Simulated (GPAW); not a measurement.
# Work function of 2H-TaOS monolayer at several levels

Wanted: work functions and dipole of 2H-TaOS monolayer, with the cost of each level.

Program: GPAW 26.7.0. Level of theory: GPAW, PAW setups; layer in a repeated cell with vacuum, relaxation of atoms and in-plane cell, in the first sound run; inputs show where later runs differ. Results are calculated unless marked as measured.

### 1. The structure

The cell holds 3 atoms: 1 S, 1 Ta and 1 O. Its edges and angles: a = 3.182 Å, b = 3.182 Å, c = 21.068 Å, α = 90.0°, β = 90.0°, γ = 120.0°. Vacuum lies along c.

Coordinates:

```
S Ta O
1.0
     3.18206    0.00000    0.00000
    -1.59103    2.75574    0.00000
     0.00000    0.00000   21.06820
S Ta O
1 1 1
Direct
  0.33333 0.66667 0.42718
  0.00000 0.00000 0.51451
  0.33333 0.66667 0.57281
```

### 2. Relaxation

The atoms are relaxed first, since the surface dipole, and with it the work function, follows the positions of the outer layers.

Input file run.py:

```python
import json
import numpy as np
from ase import Atoms
from ase.filters import FrechetCellFilter
from ase.optimize import BFGS
from gpaw import GPAW, PW

slab = Atoms(
    ['S', 'Ta', 'O'],
    positions=[
        [-0.00000, 1.83716, 9.00000],
        [0.00000, 0.00000, 10.83979],
        [-0.00000, 1.83716, 12.06818]],
    cell=[[3.18206, 0.0, 0.0], [-1.59103, 2.75574, 0.0], [0.0, 0.0, 21.0682]],
    pbc=[True, True, True])

slab.calc = GPAW(mode=PW(600), xc='PBE', kpts={'size': (12, 12, 1), 'gamma': True},
                 occupations={'name': 'fermi-dirac', 'width': 0.05}, nbands='160%',
                 convergence={'density': 1e-05}, maxiter=200,
                 symmetry={'tolerance': 1e-3}, txt='slab.txt')
result = {}
# The in-plane cell is free; stress needs a cell that repeats along all three vectors
path = []
opt = BFGS(FrechetCellFilter(slab, mask=[1, 1, 0, 0, 0, 1]), maxstep=0.2)
opt.attach(lambda: path.append((slab.get_potential_energy(), slab.positions.tolist(), slab.get_forces().tolist())))
result['relaxed'] = bool(opt.run(fmax=0.02, steps=45))
result['path'] = path
result['cell'] = slab.cell.tolist()
print('in-plane lattice', slab.cell.cellpar().round(4)[[0, 1, 5]])
energy = slab.get_potential_energy()
fermi = slab.calc.get_fermi_level()
v = slab.calc.get_electrostatic_potential().mean((0, 1)) - fermi
n = slab.calc.get_pseudo_density().mean((0, 1))
L = slab.cell[2, 2]
z = np.arange(len(v)) * L / len(v)
low, high = slab.positions[:, 2].min(), slab.positions[:, 2].max()
below, above = np.interp([low - 6.8, high + 6.8], z, v)
slopes = [np.interp(x, z, np.gradient(v, z)) for x in (low - 6.8, high + 6.8)]
eps = np.array([[slab.calc.get_eigenvalues(k, s) for k in range(len(slab.calc.get_ibz_k_points()))]
                for s in range(slab.calc.get_number_of_spins())]) - fermi
top, bottom = eps[eps < 0].max(), eps[eps > 0].min()
dipole = slab.get_dipole_moment()[2]
print(f'energy {energy:.4f} eV, Fermi level {fermi:.4f} eV, dipole {dipole:.5f} e A')
print(f'potential 6.8 A off the faces, from the Fermi level: lower {below:.4f} eV, upper {above:.4f} eV')
print(f'slope of the potential there: lower {slopes[0]:.5f}, upper {slopes[1]:.5f} eV/A')
print(f'nearest levels on the mesh: {top:.4f} and {bottom:.4f} eV')
print('magnetic moment', round(slab.get_magnetic_moment(), 3))
result.update(energy=energy, fermi=fermi, dipole=dipole, below=below, above=above, slopes=slopes, edges=[top, bottom],
              z=z.tolist(), v=v.tolist(), n=n.tolist(), positions=slab.positions.tolist(),
              forces=slab.get_forces(apply_constraint=False).tolist(), moments=slab.get_magnetic_moments().tolist())
json.dump(result, open('result.json', 'w'))
```

Command:

```
> OMP_NUM_THREADS=1 OPENBLAS_NUM_THREADS=1 python run.py
```

Log:

```text
Step          Energy          fmax
BFGS:    0      -23.419599        2.950683
BFGS:    1      -23.659364        2.327113
BFGS:    2      -23.901211        0.905059
BFGS:    3      -23.945785        0.249166
BFGS:    4      -23.948284        0.163733
BFGS:    5      -23.951331        0.145759
BFGS:    6      -23.955152        0.070201
BFGS:    7      -23.956996        0.025956
BFGS:    8      -23.957347        0.007315
in-plane lattice [  3.1364   3.1364 120.    ]
energy -23.9430 eV, Fermi level -2.4199 eV, dipole -0.01330 e A
potential 6.8 A off the faces, from the Fermi level: lower 5.8917 eV, upper 5.9546 eV
slope of the potential there: lower -0.01326, upper -0.01335 eV/A
nearest levels on the mesh: -0.0253 and 0.0468 eV
magnetic moment 0.0
```

It took 4.6 min on 1 thread of Intel Xeon Platinum 8559C (Emerald Rapids), shared host; peak memory 0.34 GiB.

Numbers from this step:

| Item | Value |
| --- | --- |
| dipole along the normal | -0.01330 e·Å |
| levels nearest the Fermi level on the mesh | -0.02534, 0.04677 eV from the Fermi level |

Table of electrostatic potential energy of an electron (without an applied field's), less the Fermi level, planar mean by z:

```tsv
z (Å)	electrostatic potential energy of an electron (without an applied field's), less the Fermi level, planar mean (eV)
0.0	5.92
0.5	5.92
1.0	5.91
1.5	5.90
2.0	5.90
2.5	5.89
3.0	5.88
3.5	5.88
4.0	5.87
4.5	5.86
5.0	5.86
5.5	5.85
6.0	5.84
6.5	5.83
7.0	5.78
7.5	5.56
8.0	4.51
8.5	-0.477
9.0	-16.0
9.5	-11.4
10.0	-5.95
10.5	-18.1
11.0	-22.3
11.5	-11.0
12.0	-9.62
12.5	2.85
13.0	5.53
13.5	5.94
14.0	6.00
14.5	6.01
15.0	6.00
15.5	6.00
16.0	5.99
16.5	5.98
17.0	5.98
17.5	5.97
18.0	5.96
18.5	5.96
19.0	5.95
19.5	5.94
20.0	5.94
20.5	5.93
```

Pseudo valence density, planar mean against z:

z (Å), pseudo valence density, planar mean (e/Å³) and a bar:
```
      6.0       0.00 
      6.5       0.00 
      7.0       0.00 
      7.5       0.02 
      8.0       0.08 ##
      8.5       0.28 #######
      9.0       0.41 ##########
      9.5       0.51 ############
     10.0       0.47 ###########
     10.5       0.93 #######################
     11.0       1.24 ##############################
     11.5       0.78 ###################
     12.0       0.85 ####################
     12.5       0.25 ######
     13.0       0.04 #
     13.5       0.01 
     14.0       0.00 
     14.5       0.00 
     15.0       0.00
```

The relaxation lowered the energy of the cell by 0.538 eV (energies extrapolated to zero smearing; the optimiser's log prints free energies). The largest force left on a free atom is 0.0073 eV/Å.

### 3. Plane waves, PBE

With the geometry fixed, the planar mean of the potential gives the vacuum level on each side.

This step: GPAW, PAW setups; slab in vacuum (GPAW 26.7.0).

The cell differs from the one that the last finished run ended in (c 21.068 → 20.749 Å).

run.py: that of step 2 with these lines changed.

```diff
@@ -3,4 +3,2 @@
 from ase import Atoms
-from ase.filters import FrechetCellFilter
-from ase.optimize import BFGS
 from gpaw import GPAW, PW
@@ -10,21 +8,14 @@
     positions=[
-        [-0.00000, 1.83716, 9.00000],
-        [0.00000, 0.00000, 10.83979],
-        [-0.00000, 1.83716, 12.06818]],
-    cell=[[3.18206, 0.0, 0.0], [-1.59103, 2.75574, 0.0], [0.0, 0.0, 21.0682]],
-    pbc=[True, True, True])
+        [-0.00000, 1.81080, 9.00000],
+        [-0.00000, -0.00000, 10.66577],
+        [-0.00000, 1.81080, 11.74930]],
+    cell=[[3.13641, 0.0, 0.0], [-1.5682, 2.7162, 0.0], [0.0, 0.0, 20.7493]],
+    pbc=[True, True, False])
 
-slab.calc = GPAW(mode=PW(600), xc='PBE', kpts={'size': (12, 12, 1), 'gamma': True},
+slab.calc = GPAW(mode=PW(500), xc='PBE', kpts={'size': (12, 12, 1), 'gamma': True},
                  occupations={'name': 'fermi-dirac', 'width': 0.05}, nbands='160%',
                  convergence={'density': 1e-05}, maxiter=200,
+                 poissonsolver={'dipolelayer': 'xy'},
                  symmetry={'tolerance': 1e-3}, txt='slab.txt')
 result = {}
-# The in-plane cell is free; stress needs a cell that repeats along all three vectors
-path = []
-opt = BFGS(FrechetCellFilter(slab, mask=[1, 1, 0, 0, 0, 1]), maxstep=0.2)
-opt.attach(lambda: path.append((slab.get_potential_energy(), slab.positions.tolist(), slab.get_forces().tolist())))
-result['relaxed'] = bool(opt.run(fmax=0.02, steps=45))
-result['path'] = path
-result['cell'] = slab.cell.tolist()
-print('in-plane lattice', slab.cell.cellpar().round(4)[[0, 1, 5]])
 energy = slab.get_potential_energy()
```

Log:

```text
energy -23.5985 eV, Fermi level -2.3658 eV, dipole -0.01032 e A
potential 6.8 A off the faces, from the Fermi level: lower 5.8167 eV, upper 6.0325 eV
slope of the potential there: lower -0.00079, upper 0.00053 eV/A
nearest levels on the mesh: -0.0252 and 0.0466 eV
magnetic moment 0.0
```

Run time: 35 s. Hardware: 1 thread; peak memory 0.23 GiB.

This step gave:

| Item | Value |
| --- | --- |
| dipole along the normal | -0.01032 e·Å |
| levels nearest the Fermi level on the mesh | -0.02521, 0.04664 eV from the Fermi level |
| upper work function | 6.032 eV |
| lower work function | 5.817 eV |

Table of electrostatic potential energy of an electron (without an applied field's), less the Fermi level, planar mean by z:

```tsv
z (Å)	electrostatic potential energy of an electron (without an applied field's), less the Fermi level, planar mean (eV)
0.0	5.92
0.5	5.82
1.0	5.82
1.5	5.82
2.0	5.82
2.5	5.82
3.0	5.82
3.5	5.82
4.0	5.82
4.5	5.82
5.0	5.82
5.5	5.81
6.0	5.81
6.5	5.80
7.0	5.73
7.5	5.37
8.0	3.59
8.5	-4.39
9.0	-19.0
9.5	-7.23
10.0	-8.60
10.5	-22.3
11.0	-18.4
11.5	-10.9
12.0	-4.49
12.5	4.32
13.0	5.75
13.5	5.98
14.0	6.02
14.5	6.03
15.0	6.03
15.5	6.03
16.0	6.03
16.5	6.03
17.0	6.03
17.5	6.03
18.0	6.03
18.5	6.03
19.0	6.03
19.5	6.03
20.0	6.03
20.5	6.00
```

The pseudo valence density, planar mean by z:

```tsv
z (Å)	pseudo valence density, planar mean (e/Å³)
5	8.7e-6
6	2.1e-4
7	0.00527
8	0.124
9	0.409
10	0.515
11	1.02
12	0.668
13	0.0210
14	5.5e-4
15	1.8e-5
```

The potential is flat to 7.9e-4 eV/Å where it is read, so the vacuum is wide enough.

### 4. Self-consistent run: xc = "vdW-DF2"

The same geometry under vdW-DF2, to see how far the functional moves the levels against the vacuum (the van der Waals functionals take revPBE setups).

run.py: that of step 3 with these lines changed.

```diff
@@ -14,3 +14,3 @@
 
-slab.calc = GPAW(mode=PW(500), xc='PBE', kpts={'size': (12, 12, 1), 'gamma': True},
+slab.calc = GPAW(mode=PW(500), xc='vdW-DF2', kpts={'size': (12, 12, 1), 'gamma': True},
                  occupations={'name': 'fermi-dirac', 'width': 0.05}, nbands='160%',
```

Log:

```text
energy -208.6375 eV, Fermi level -2.6636 eV, dipole -0.01522 e A
potential 6.8 A off the faces, from the Fermi level: lower 6.1667 eV, upper 6.4867 eV
slope of the potential there: lower -0.00078, upper 0.00053 eV/A
nearest levels on the mesh: -0.0339 and 0.0447 eV
magnetic moment 0.0
```

It took 56 s on 1 thread; peak memory 0.41 GiB.

This step gave:

```yaml
dipole_along_the_normal: -0.01522 e·Å
levels_nearest_the_fermi_level_on_the_mesh: -0.03391, 0.04465 eV from the Fermi level
upper_work_function: 6.487 eV
lower_work_function: 6.167 eV
```

Electrostatic potential energy of an electron (without an applied field's), less the Fermi level, planar mean against z:

```tsv
z (Å)	electrostatic potential energy of an electron (without an applied field's), less the Fermi level, planar mean (eV)
0.0	6.33
0.5	6.17
1.0	6.17
1.5	6.17
2.0	6.17
2.5	6.17
3.0	6.17
3.5	6.17
4.0	6.17
4.5	6.17
5.0	6.16
5.5	6.16
6.0	6.16
6.5	6.14
7.0	6.05
7.5	5.65
8.0	3.77
8.5	-4.28
9.0	-18.9
9.5	-7.33
10.0	-8.88
10.5	-22.6
11.0	-18.6
11.5	-10.8
12.0	-4.30
12.5	4.63
13.0	6.16
13.5	6.42
14.0	6.47
14.5	6.48
15.0	6.48
15.5	6.49
16.0	6.49
16.5	6.49
17.0	6.49
17.5	6.49
18.0	6.49
18.5	6.49
19.0	6.49
19.5	6.49
20.0	6.49
20.5	6.44
```

Pseudo valence density, planar mean against z:

z (Å), pseudo valence density, planar mean (e/Å³) and a bar:
```
     0.00       0.00 
     0.58       0.00 
     1.15       0.00 
     1.73       0.00 
     2.31       0.00 
     2.69       0.00 
     3.27       0.00 
     3.84       0.00 
     4.42       0.00 
     5.00       0.00 
     5.57       0.00 
     6.15       0.00 
     6.72       0.00 
     7.30       0.01 
     7.68       0.05 #
     8.26       0.24 #####
     8.84       0.41 #########
     9.41       0.52 ############
     9.99       0.50 ############
    10.57       1.31 ##############################
    11.14       0.82 ###################
    11.72       0.92 #####################
    12.30       0.28 ######
    12.87       0.03 #
    13.26       0.01 
    13.83       0.00 
    14.41       0.00 
    14.99       0.00 
    15.56       0.00 
    16.14       0.00 
    16.71       0.00 
    17.29       0.00 
    17.87       0.00 
    18.25       0.00 
    18.83       0.00 
    19.40       0.00 
    19.98       0.00 
    20.56       0.00
```

Force by atom:

```tsv
atom	x (eV/Å)	y (eV/Å)	z (eV/Å)	size
S1	0.000	0.000	-0.766	0.766
Ta2	0.000	0.000	0.324	0.324
O3	0.000	0.000	0.828	0.828
```

The upper face's work function is 6.487 eV, against 6.032 eV in the first plane-wave PBE run at this geometry.

### 5. OptPBE vdW: xc = "optPBE-vdW"

The same geometry under optPBE-vdW, to see how far the functional moves the levels against the vacuum (the van der Waals functionals take revPBE setups).

run.py: that of step 4 with these lines changed.

```diff
@@ -14,3 +14,3 @@
 
-slab.calc = GPAW(mode=PW(500), xc='vdW-DF2', kpts={'size': (12, 12, 1), 'gamma': True},
+slab.calc = GPAW(mode=PW(500), xc='optPBE-vdW', kpts={'size': (12, 12, 1), 'gamma': True},
                  occupations={'name': 'fermi-dirac', 'width': 0.05}, nbands='160%',
```

Log:

```text
energy -48.2531 eV, Fermi level -2.5521 eV, dipole -0.01183 e A
potential 6.8 A off the faces, from the Fermi level: lower 6.0311 eV, upper 6.2790 eV
slope of the potential there: lower -0.00081, upper 0.00054 eV/A
nearest levels on the mesh: -0.0289 and 0.0474 eV
magnetic moment 0.0
```

Run time: 48 s. Hardware: 1 thread; peak memory 0.41 GiB.

This step gave:

* dipole along the normal: -0.01183 e·Å
* levels nearest the Fermi level on the mesh: -0.02887, 0.04736 eV from the Fermi level
* upper work function: 6.279 eV
* lower work function: 6.031 eV

Table of electrostatic potential energy of an electron (without an applied field's), less the Fermi level, planar mean by z:

z (Å), electrostatic potential energy of an electron (without an applied field's), less the Fermi level, planar mean (eV) and a bar from the least value:
```
        0        6.2 ##############################
        1        6.0 ##############################
        2        6.0 ##############################
        3        6.0 ##############################
        4        6.0 ##############################
        5        6.0 ##############################
        6        6.0 ##############################
        7        5.9 ##############################
        8        3.7 ###########################
        9      -18.9 
       10       -8.6 ############
       11      -18.4 #
       12       -4.4 #################
       13        6.0 ##############################
       14        6.3 ##############################
       15        6.3 ##############################
       16        6.3 ##############################
       17        6.3 ##############################
       18        6.3 ##############################
       19        6.3 ##############################
       20        6.3 ##############################
```

The upper face's work function is 6.279 eV, against 6.032 eV in the first plane-wave PBE run at this geometry.

### 6. Self-consistent run: xc = "LDA"

The same geometry under LDA, to see how far the functional moves the levels against the vacuum.

run.py: that of step 5 with these lines changed.

```diff
@@ -14,3 +14,3 @@
 
-slab.calc = GPAW(mode=PW(500), xc='optPBE-vdW', kpts={'size': (12, 12, 1), 'gamma': True},
+slab.calc = GPAW(mode=PW(500), xc='LDA', kpts={'size': (12, 12, 1), 'gamma': True},
                  occupations={'name': 'fermi-dirac', 'width': 0.05}, nbands='160%',
```

Log:

```text
energy -26.1103 eV, Fermi level -2.6991 eV, dipole -0.01681 e A
potential 6.8 A off the faces, from the Fermi level: lower 6.0794 eV, upper 6.4331 eV
slope of the potential there: lower -0.00080, upper 0.00053 eV/A
nearest levels on the mesh: -0.0238 and 0.0419 eV
magnetic moment 0.0
```

Run time: 37 s. Hardware: 1 thread; peak memory 0.22 GiB.

This step gave:

```
dipole along the normal                    : -0.01681 e·Å
levels nearest the Fermi level on the mesh : -0.02380, 0.04187 eV from the Fermi level
upper work function                        : 6.433 eV
lower work function                        : 6.079 eV
```

The upper face's work function is 6.433 eV, against 6.032 eV in the first plane-wave PBE run at this geometry.

### 7. Self-consistent run: xc = "revPBE"

The same geometry under revPBE, to see how far the functional moves the levels against the vacuum.

run.py: that of step 6 with these lines changed.

```diff
@@ -14,3 +14,3 @@
 
-slab.calc = GPAW(mode=PW(500), xc='LDA', kpts={'size': (12, 12, 1), 'gamma': True},
+slab.calc = GPAW(mode=PW(500), xc='revPBE', kpts={'size': (12, 12, 1), 'gamma': True},
                  occupations={'name': 'fermi-dirac', 'width': 0.05}, nbands='160%',
```

Log:

```text
energy -22.5923 eV, Fermi level -2.2514 eV, dipole -0.00824 e A
potential 6.8 A off the faces, from the Fermi level: lower 5.7155 eV, upper 5.8871 eV
slope of the potential there: lower -0.00079, upper 0.00053 eV/A
nearest levels on the mesh: -0.0254 and 0.0475 eV
magnetic moment 0.0
```

Run time: 31 s. Hardware: 1 thread; peak memory 0.23 GiB.

Numbers from this step:

| Quantity | Value |
| --- | --- |
| dipole along the normal | -0.008235 e·Å |
| levels nearest the Fermi level on the mesh | -0.02542, 0.04745 eV from the Fermi level |
| upper work function | 5.887 eV |
| lower work function | 5.716 eV |

The electrostatic potential energy of an electron (without an applied field's), less the Fermi level, planar mean by z:

```tsv
z (Å)	electrostatic potential energy of an electron (without an applied field's), less the Fermi level, planar mean (eV)
0	5.80
1	5.72
2	5.72
3	5.72
4	5.71
5	5.71
6	5.71
7	5.62
8	3.51
9	-19.1
10	-8.67
11	-18.5
12	-4.60
13	5.61
14	5.88
15	5.89
16	5.89
17	5.89
18	5.89
19	5.89
20	5.89
```

The upper face's work function is 5.887 eV, against 6.032 eV in the first plane-wave PBE run at this geometry.

### 8. Self-consistent run: xc = "RPBE"

The same geometry under RPBE, to see how far the functional moves the levels against the vacuum.

run.py: that of step 7 with these lines changed.

```diff
@@ -14,3 +14,3 @@
 
-slab.calc = GPAW(mode=PW(500), xc='revPBE', kpts={'size': (12, 12, 1), 'gamma': True},
+slab.calc = GPAW(mode=PW(500), xc='RPBE', kpts={'size': (12, 12, 1), 'gamma': True},
                  occupations={'name': 'fermi-dirac', 'width': 0.05}, nbands='160%',
```

Log:

```text
energy -22.4232 eV, Fermi level -2.2381 eV, dipole -0.00778 e A
potential 6.8 A off the faces, from the Fermi level: lower 5.7128 eV, upper 5.8747 eV
slope of the potential there: lower -0.00079, upper 0.00053 eV/A
nearest levels on the mesh: -0.0257 and 0.0482 eV
magnetic moment 0.0
```

It took 31 s on 1 thread; peak memory 0.23 GiB.

This step gave:

| Property | Result |
| --- | --- |
| dipole along the normal | -0.007780 e·Å |
| levels nearest the Fermi level on the mesh | -0.02571, 0.04822 eV from the Fermi level |
| upper work function | 5.875 eV |
| lower work function | 5.713 eV |

The upper face's work function is 5.875 eV, against 6.032 eV in the first plane-wave PBE run at this geometry.

(Part 1 of 2 ends here.)

[Logs are printed without paths, hosts, clocks, repeated set-up lines and the standing remarks that a program may print on its own settings, such as how far it seeks lower states.]

[Hosts, paths, dates, database ids (printed as entryN), source tags and the programs' standing remarks are cut or masked in the printed files.]
